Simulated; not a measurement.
# What other settings do to the phonons of TiTe2 monolayer (2H)

Aim: a phonon run on TiTe2 monolayer (2H) at the usual settings, then tests of other inputs against it.

Main program and level: unnamed code; DFT LDA, scalar-relativistic, plane waves, PAW.

### 1. The starting structure

The cell holds 3 atoms: 1 Ti and 2 Te. Cell: a = 3.608 Å, b = 3.608 Å, c = 31.000 Å, α = 90.0°, β = 90.0°, γ = 120.0°. Vacuum lies along c.

### 2. Linear response at the zone centre

The cell comes from relaxations at this level that are not shown. The zone centre comes first: it holds the modes that light can see, as far as symmetry allows. No field response is asked, since the mesh shows no gap.

input.yaml reads:

```yaml
crystal:
  lattice:
    - [3.6083783225, 0.0, 0.0]
    - [-1.8041891613, 3.1249472937, 0.0]
    - [0.0, 0.0, 31.0]
  atoms:
    - { symbol: Ti, position: [0.3333333333, 0.6666666667, 0.3225806452] }
    - { symbol: Te, position: [0.6666666667, 0.3333333333, 0.3800757933] }
    - { symbol: Te, position: [0.6666666667, 0.3333333333, 0.265085497] }
  periodic: [true, true, false]
kpoints:
  mp_grid: { grid: [15, 15, 1] }
hamiltonian:
  xc: lda
scf:
  occupations: { method: methfessel_paxton, width: 0.15 }
output:
  eigenvalues: true
phonons:
  method: dfpt
```

Run with:

```console
$ dft run input.yaml --threads 8 --pin off --max-ram 14336MiB --backend cpu --events-out ev --progress --plain --runs-dir out
```

Numbers of over 12 decimals in the logs are rounded to 6 here.

The program printed:

```text
Warning: crystal.symmetry: narrowed to the stabiliser of the run's FFT grids — unitary ops 12 → 6. A phonons.method: dfpt run fills in the rows of the dynamical matrix that it does not solve by its symmetry operations, which is exact only for operations that map its FFT grids onto themselves: filled in by any other, the frequencies could depend on the order in which like atoms are typed, or, by more than the grids' own error, on where the crystal sits among the grids' points. Excluded: 6 operations. The run can therefore solve more perturbations, solve them on more k-points, or both, and cost more. [rest of the remark cut]
Engine: dft, aarch64-unknown-linux-gnu
Pseudopotentials: kind: paw
Pseudopotential: Ti, paw, valence charge 12, recommended cutoff 420 eV (normal), Ti.paw
Pseudopotential: Te, paw, valence charge 16, recommended cutoff 420 eV (normal), Te.paw
Functional definition: SPW92
  exchange = slater_x
  correlation = pw_c
Crystal: 3 atoms, lattice volume = 349.556 Å³
Basis set: ecut = 420 eV, 6715 PW (Γ), exchange–correlation on 50×50×432 points (8 copies of the dense FFT grid, shifted against one another)
Bands: 27, of which v1, the nominal top of the filled ones, is band 22 counted from 1 (21 counted from 0)
Symmetry: 12 space group operations
k-points: 64 of 225 (irreducible under 2 space group operations, time reversal used)
Non-local potential: Ti, projectors of the file, l = 0: 3, l = 1: 2, l = 2: 3, l = 3: 1
Non-local potential: Te, projectors of the file, l = 0: 2, l = 1: 2, l = 2: 2, l = 3: 2
PAW form: soft (Blöchl's): semilocal exchange-correlation on the pseudo side does not see the compensation charge
PAW frozen core: Ti, regenerated for the run's functional, and the local potential with it (the file was generated under x = pbe(κ = 0.804, μ = 0.219515), c = pbe(β = 0.066725))
PAW frozen core: Te, regenerated for the run's functional, and the local potential with it (the file was generated under x = pbe(κ = 0.804, μ = 0.219515), c = pbe(β = 0.066725))
PAW one-centre angular grid: Ti, 590 points (default); XC on 64 Gauss nodes
PAW one-centre angular grid: Te, 590 points (default); XC on 64 Gauss nodes
Initial density: superposition of atomic densities (neutral atoms: chi_scale 0, normalization atom), corrected by the library's trained network
Initial wavefunctions: pseudopotential atomic-orbital guess
Functional: x = slater, c = lda
SCF iter   1: F=—  HF=-16106.310253 eV  |F-HF|=—  |Δ(HF+E_count)|=         —  Δρ=4.60e-3  dr2=1.59e-1  ethr=1.77e-3  ⟨swp⟩=12.5  Hψ=11366  notcnv=0
preconditioner: auto → LDOS  [metal: Δε(μ)=0.026 eV  Ē_g=6.444 eV  σ=0.150 eV  W_gap=0.14  n_scr=18 (ndim 8)  ℏωp=7.9 eV  f_vac=0.753  D(μ)=1.32/eV (n_scr^D=8)  β→1.0]
SCF iter   2: F=—  HF=-16106.326331 eV  |F-HF|=—  |Δ(HF+E_count)|=   1.61e-2  S|Δr|=    0.00e0  Δρ=5.52e-3  dr2=3.80e-1  ethr=3.61e-4  ⟨swp⟩=3.1  Hψ=3562  notcnv=0  defer=1  recentre
SCF iter   3: F=—  HF=-16106.293097 eV  |F-HF|=—  |Δ(HF+E_count)|=   3.32e-2  S|Δr|=    0.00e0  Δρ=1.67e-3  dr2=2.68e-2  ethr=3.61e-4  ⟨swp⟩=2.8  Hψ=2645  notcnv=0  defer=1
SCF iter   4: F=—  HF=-16106.290745 eV  |F-HF|=—  |Δ(HF+E_count)|=   2.35e-3  S|Δr|=    0.00e0  Δρ=1.77e-4  dr2=4.14e-4  ethr=6.08e-5  ⟨swp⟩=2.9  Hψ=2593  notcnv=0  defer=1
SCF iter   5: F=—  HF=-16106.290661 eV  |F-HF|=—  |Δ(HF+E_count)|=   8.36e-5  S|Δr|=    0.00e0  Δρ=7.87e-5  dr2=2.46e-5  ethr=9.41e-7  ⟨swp⟩=3.9  Hψ=3227  notcnv=0  defer=1
SCF iter   6: F=—  HF=-16106.290664 eV  |F-HF|=—  |Δ(HF+E_count)|=   2.80e-6  S|Δr|=    0.00e0  Δρ=2.01e-5  dr2=1.21e-6  ethr=5.58e-8  ⟨swp⟩=3.2  Hψ=3417  notcnv=0  defer=1
SCF iter   7: F=—  HF=-16106.290715 eV  |F-HF|=—  |Δ(HF+E_count)|=   5.06e-5  S|Δr|=    0.00e0  Δρ=6.64e-6  dr2=3.09e-7  ethr=2.75e-9  ⟨swp⟩=2.9  Hψ=3528  notcnv=0
SCF iter   8: F=—  HF=-16106.290715 eV  |F-HF|=—  |Δ(HF+E_count)|=   1.19e-7  S|Δr|=    0.00e0  Δρ=1.76e-6  dr2=9.44e-9  ethr=7.02e-10  ⟨swp⟩=3.8  Hψ=3854  notcnv=0
SCF iter   9: F=—  HF=-16106.290715 eV  |F-HF|=—  |Δ(HF+E_count)|=   2.02e-8  S|Δr|=    0.00e0  Δρ=4.00e-7  dr2=6.86e-10  ethr=2.15e-11  ⟨swp⟩=3.1  Hψ=3680  notcnv=0
SCF iter  10: F=—  HF=-16106.290715 eV  |F-HF|=—  |Δ(HF+E_count)|=   1.89e-9  S|Δr|=    0.00e0  Δρ=6.06e-8  dr2=1.47e-11  ethr=1.56e-12  ⟨swp⟩=3.3  Hψ=3957  notcnv=0
SCF iter  11: F=-16106.290715 eV  HF=-16106.290715 eV  |F-HF|=7.28e-12  |Δ(HF+E_count)|=  6.53e-10  S|Δr|=    0.00e0  Δρ=1.26e-8  dr2=3.91e-13  ethr=1.00e-12  ⟨swp⟩=13.3  Hψ=11588  notcnv=0
SCF 1 converged in 11 iterations: F = -16106.290715 eV  dr2 = 3.91e-13
  greatest PAW one-centre occupation: 0.999 electrons in one spin orbital (limit 2), on the Te atom at site 2 (counted from 0), in its partial waves of l = 2
DFPT response loops at Γ: preconditioner auto → none (partly filled bands, converged f_vac=0.749); β = 0.50; Broyden in place of MSR1
SCF converged after 11 iterations
Stability not checked: this state was not tested for a lower state beside it, because cold or Methfessel-Paxton smearing, or corrected tetrahedra, fill the levels in a way that the test cannot read (fill_not_monotonic; see scf.lower_state_search)
Free energy (F): -16106.290715 eV
Harris-Foulkes:  -16106.290715 eV  (|F-HF|=7.28e-12)
Internal energy: -16106.291019 eV  (E = F + TS)
E sigma→0 (E₀):  -16106.290791 eV
Entropy (-TS):   0.000304 eV (0.101 meV/atom)
Fermi energy:    -5.384844 eV
--- Per-component energies (eV) ---
  E_band       = -1335.418656
  E_kinetic    = 638.330619
  E_local      = -94964.543327  (includes V_loc(G=0)·N_el)
  E_nonlocal   = -596.514523
  E_hartree    = 47428.903536
  E_xc         = -345.466068
  E_vxc        = -332.812619  (∫ρ·V_xc dr)
  E_paw        = -10019.748560  (= ΣΔE_a)
  E_vpaw       = -937.685522  (= ΣTr[D̂ρ^β])
  E_aug_tail   = -0.000355  (compensation charges beyond the density's cutoff)
  E_ewald      = 41751.064386
  E_core_change = 1.683273  (= ΣΔE_core)
  E_smearing   = 0.000304  (= −TS)
  E_closure    = -0.000000  (closes the sum)
  Σ components = -16106.290715   (vs F -16106.290715, Δ=0.00e0)
--- Band table (eV; the first three rows and the last of 64) ---
  k-point 0: bands = [... 18 lower, -6.0865, -6.0865, -5.2941, -5.2941, -4.7546, -2.2768, -2.2768, -2.1318, ... 1 higher]
  k-point 1: bands = [... 18 lower, -6.2596, -6.0611, -5.3772, -5.3771, -4.7629, -2.5123, -2.4391, -2.2449, ... 1 higher]
  k-point 2: bands = [... 18 lower, -6.7496, -5.9896, -5.6666, -5.5940, -4.8108, -2.9659, -2.8902, -2.5271, ... 1 higher]
  k-point 63: bands = [... 18 lower, -8.1785, -7.3576, -7.2847, -6.1338, -4.9009, -3.5257, -3.4032, -2.9410, ... 1 higher]
--- Phonons (Γ-DFPT): 6 representative perturbations + reference, on 64 of 225 k-points (Σ response iterations 29) ---
  ASR residual: 7.175e-5 → 0.000e0 eV/Å²; symmetrization residual: 3.948e-5 eV/Å²
  The last average, over the group as it would stand without the narrowing to the FFT grids, took up to 8.565e-6 eV/Å² of the zone centre's force constants
  ASR residual per site (eV/Å²): 6.99e-5 7.18e-5 5.55e-5
  Γ frequencies (cm⁻¹): 0.00 0.00 0.00 64.46 64.46 100.39 100.39 150.52 259.67
  non-analytic LO–TO correction: not included (Born effective charges unavailable; polar crystals: no LO–TO splitting at Γ)
```

Wall time 89 s (8 threads of Arm Neoverse V1, shared host); peak memory 2.4 GiB.

In the SCF lines HF is the Harris–Foulkes energy and dr2 the Hartree energy of the density residual, in eV; the loop may stop once dr2 is under the threshold and the program's other checks hold. Hψ counts applications of the Hamiltonian.

This step gave:

| Property | Result |
| --- | --- |
| gap on the k-mesh | 0 eV |
| sum-rule residual before enforcement | 7.18e-5 eV/Å² |
| point group | -6m2 |
| area per atom | 3.759 Å² |
| highest optical mode at the zone centre (no LO-TO term) | 259.7 cm⁻¹ |
| lowest optical zone-centre mode | 64.46 cm⁻¹ |

Patterns of degenerate modes are one choice out of their space. The modes at Γ (shares of kinetic energy by element, %):

| mode | frequency (cm⁻¹) | symmetry | Ti % | Te % |
| --- | --- | --- | --- | --- |
| 1 | 0.0 | acoustic | 16 | 84 |
| 2 | 0.0 | acoustic | 16 | 84 |
| 3 | 0.0 | acoustic | 16 | 84 |
| 4 | 64.5 | E'' | 0 | 100 |
| 5 | 64.5 | E'' | 0 | 100 |
| 6 | 100.4 | E' | 84 | 16 |
| 7 | 100.4 | E' | 84 | 16 |
| 8 | 150.5 | A1' | 0 | 100 |
| 9 | 259.7 | A2'' | 84 | 16 |

Displacements in mode 4 (64.5 cm⁻¹), the largest set to 1:
```
Ti1  0.00  0.00  0.00
Te2  0.03  1.00  0.00
Te3 -0.03 -1.00  0.00
```

Displacements in mode 7 (100.4 cm⁻¹), the largest set to 1:
```
Ti1  0.00  1.00  0.00
Te2  0.00 -0.19  0.00
Te3  0.00 -0.19  0.00
```

Before it was imposed, the acoustic sum rule was missed by 7.2e-5 eV/Å². Small misses are needed for a sound result but don't prove that mesh and cutoff are converged. The lowest optical mode is real, 64.5 cm⁻¹.

### 3. The dispersion

Stability and thermal properties need the whole zone. Linear response on a 3×3×1 q mesh gives force constants as far as a supercell of that size would.

Changes to input.yaml since step 2:

```diff
@@ -20 +20,10 @@
   method: dfpt
+  qmesh: [3, 3, 1]
+  temperatures: { t_max: 1000, t_step: 50 }
+  qpath:
+    path:
+      - [0.0, 0.0, 0.0]
+      - [0.5, 0.0, 0.0]
+      - [0.33333333, 0.33333333, 0.0]
+      - [0.0, 0.0, 0.0]
+    npoints: 10
```

The program printed:

```text
[...]
Crystal: 3 atoms, lattice volume = 349.556 Å³
Basis set: ecut = 420 eV, 6715 PW (Γ), exchange–correlation on 50×50×432 points (8 copies of the dense FFT grid, shifted against one another)
Bands: 27, of which v1, the nominal top of the filled ones, is band 22 counted from 1 (21 counted from 0)
Symmetry: 12 space group operations
k-points: 27 of 225 (irreducible under 6 space group operations, time reversal used)
[...]
SCF iter   1: F=—  HF=-16106.310077 eV  |F-HF|=—  |Δ(HF+E_count)|=         —  Δρ=4.61e-3  dr2=1.60e-1  ethr=1.77e-3  ⟨swp⟩=12.0  Hψ=4659  notcnv=0
[...]
SCF iter  11: F=-16106.290715 eV  HF=-16106.290715 eV  |F-HF|=1.18e-10  |Δ(HF+E_count)|=  3.42e-10  S|Δr|=    0.00e0  Δρ=1.13e-8  dr2=4.07e-13  ethr=1.00e-12  ⟨swp⟩=13.3  Hψ=4881  notcnv=0
SCF 1 converged in 11 iterations: F = -16106.290715 eV  dr2 = 4.07e-13
[...]
phonons: the bands overlap, so this run is a metal and interpolates without the dipole-dipole term. If the crystal is really an insulator or semiconductor, its LO-TO splitting is missing
NSCF: frozen V_eff on 27 k-points
[...]
DFPT response loops at q = (0, 0, 0) (fractional): preconditioner auto → none (partly filled bands, converged f_vac=0.749); β = 0.50; Broyden in place of MSR1
[...]
SCF converged after 11 iterations
[...]
Free energy (F): -16106.290715 eV
[...]
Internal energy: -16106.291019 eV  (E = F + TS)
E sigma→0 (E₀):  -16106.290791 eV
Entropy (-TS):   0.000304 eV (0.101 meV/atom)
Fermi energy:    -5.384844 eV
[...]
--- Band table (eV; the first three rows and the last of 27) ---
  k-point 0: bands = [... 18 lower, -6.0865, -6.0865, -5.2941, -5.2941, -4.7546, -2.2768, -2.2768, -2.1318, ... 1 higher]
  k-point 1: bands = [... 18 lower, -6.2596, -6.0611, -5.3772, -5.3771, -4.7629, -2.5123, -2.4391, -2.2449, ... 1 higher]
  k-point 2: bands = [... 18 lower, -6.7496, -5.9896, -5.6666, -5.5940, -4.8108, -2.9659, -2.8902, -2.5271, ... 1 higher]
  k-point 26: bands = [... 18 lower, -8.8848, -8.0580, -7.8468, -6.2368, -4.5783, -3.7755, -3.0689, -2.8790, ... 1 higher]
--- Phonons (Γ-DFPT): 6 representative perturbations + reference (Σ response iterations 30) ---
  ASR residual: 1.177e-4 → 0.000e0 eV/Å²; symmetrization residual: 7.182e-5 eV/Å²
[...]
ASR residual per site (eV/Å²): 1.18e-4 6.45e-5 5.81e-5
  Γ frequencies (cm⁻¹): 0.00 0.00 0.00 64.46 64.46 100.39 100.39 150.52 259.67
--- Phonons (arbitrary-q DFPT): 3 irreducible q on the 3×3×1 mesh ---
  q = [0.0000, 0.0000, 0.0000] (star 1, of the zone-centre solve; hermiticity 1.44e-5, symmetrization 8.34e-11, taken by the last average 1.11e-6): -0.00 -0.00 0.00 64.46 64.46 100.39 100.39 150.52 259.67
  q = [0.0000, 0.3333, 0.0000] (star 6, 9 solved perturbations on 120 of 225 k-point pairs; hermiticity 3.66e-6, symmetrization 2.57e-10, taken by the last average 1.02e-6): 44.36 67.15 75.59 107.41 109.50 133.48 196.41 197.39 261.92
  q = [0.3333, 0.3333, 0.0000] (star 2, 6 solved perturbations in 498 linear systems a pass and spin channel, the states on 120 of 225 k-point pairs; hermiticity 3.12e-6, symmetrization 1.06e-7, taken by the last average 1.13e-6): 62.28 98.40 99.63 110.10 117.82 128.63 173.64 218.75 273.53
  sum rule: each row above includes the acoustic sum rule's correction from the zone centre's row sums; it moved no ω² by more than (0.82 cm⁻¹)²
  mesh force constants: q→R imaginary residual 0.00e0; ASR residual 1.177e-4 → 0.000e0 eV/Å²; symmetrization residual 7.105e-15 eV/Å²
  interpolated dispersion: 31 rows × 9 modes
  density of states and harmonic sums: on the 21×21×1 q-mesh, interpolated from the force constants of a 3×3×1 supercell (no non-analytic term)
  largest difference from the sums on the solved wave vectors: F 1.08e-1 eV, S 1.35e-4 and C_V 2.70e-5 eV/K
  zero-point energy: 0.072436 eV/cell   skipped modes (ω ≤ 0): 4, of them read as no rigid motion or as one in doubt: 1 (1.361e-2 modes/cell left out, lowest -1.52 cm⁻¹)   left out of the sums: 2.27e-3 of the cell's modes: C_V's classical limit lies that fraction below 3 k_B per atom; for a crystal, a wire or a layer, F and S can be off by more, and a phonons.interpolated_qmesh denser along its periods is the remedy for the sampling
```

The job ended after 6 min (8 threads; peak memory 3 GiB).

This step gave:

```
sum-rule residual before enforcement                    : 1.18e-4 eV/Å²
lowest frequency on the path                            : -1.528 cm⁻¹
highest frequency on the path or at a solved wavevector : 285.6 cm⁻¹
mean frequency                                          : 130.2 cm⁻¹
lowest mode on the q mesh (acoustic modes at Γ apart)   : 44.36 cm⁻¹
zero-point energy per atom                              : 24.15 meV
heat capacity at 300 K                                  : 23.90 J/(mol atoms K)
vibrational entropy at 300 K                            : 41.49 J/(mol atoms K)
```

Frequencies (cm⁻¹) solved at each irreducible wavevector; negative means imaginary. Frequencies by wavevector, by row:

| q in reciprocal lattice units | star | mode 1 | mode 2 | mode 3 | mode 4 | mode 5 | mode 6 | mode 7 | mode 8 | mode 9 |
| --- | --- | --- | --- | --- | --- | --- | --- | --- | --- | --- |
| 0 0 0 | 1 | 0 | 0 | 0 | 64.5 | 64.5 | 100.4 | 100.4 | 150.5 | 259.7 |
| 0 0.3333 0 | 6 | 44.4 | 67.2 | 75.6 | 107.4 | 109.5 | 133.5 | 196.4 | 197.4 | 261.9 |
| 0.3333 0.3333 0 | 2 | 62.3 | 98.4 | 99.6 | 110.1 | 117.8 | 128.6 | 173.6 | 218.8 | 273.5 |

Symmetry leaves 3 wavevectors to solve. The lowest mode among them, the acoustic zeros apart, lies at q = (0, 0.333, 0) and is real, 44.4 cm⁻¹.

[end of part 1 of 2]

[Logs are printed without paths, hosts, clocks, repeated set-up lines and the standing remarks that a program may print on its own settings, such as how far it seeks lower states.]

[Hosts, paths, dates, database ids (printed as entryN), source tags and the programs' standing remarks are cut or masked in the printed files.]
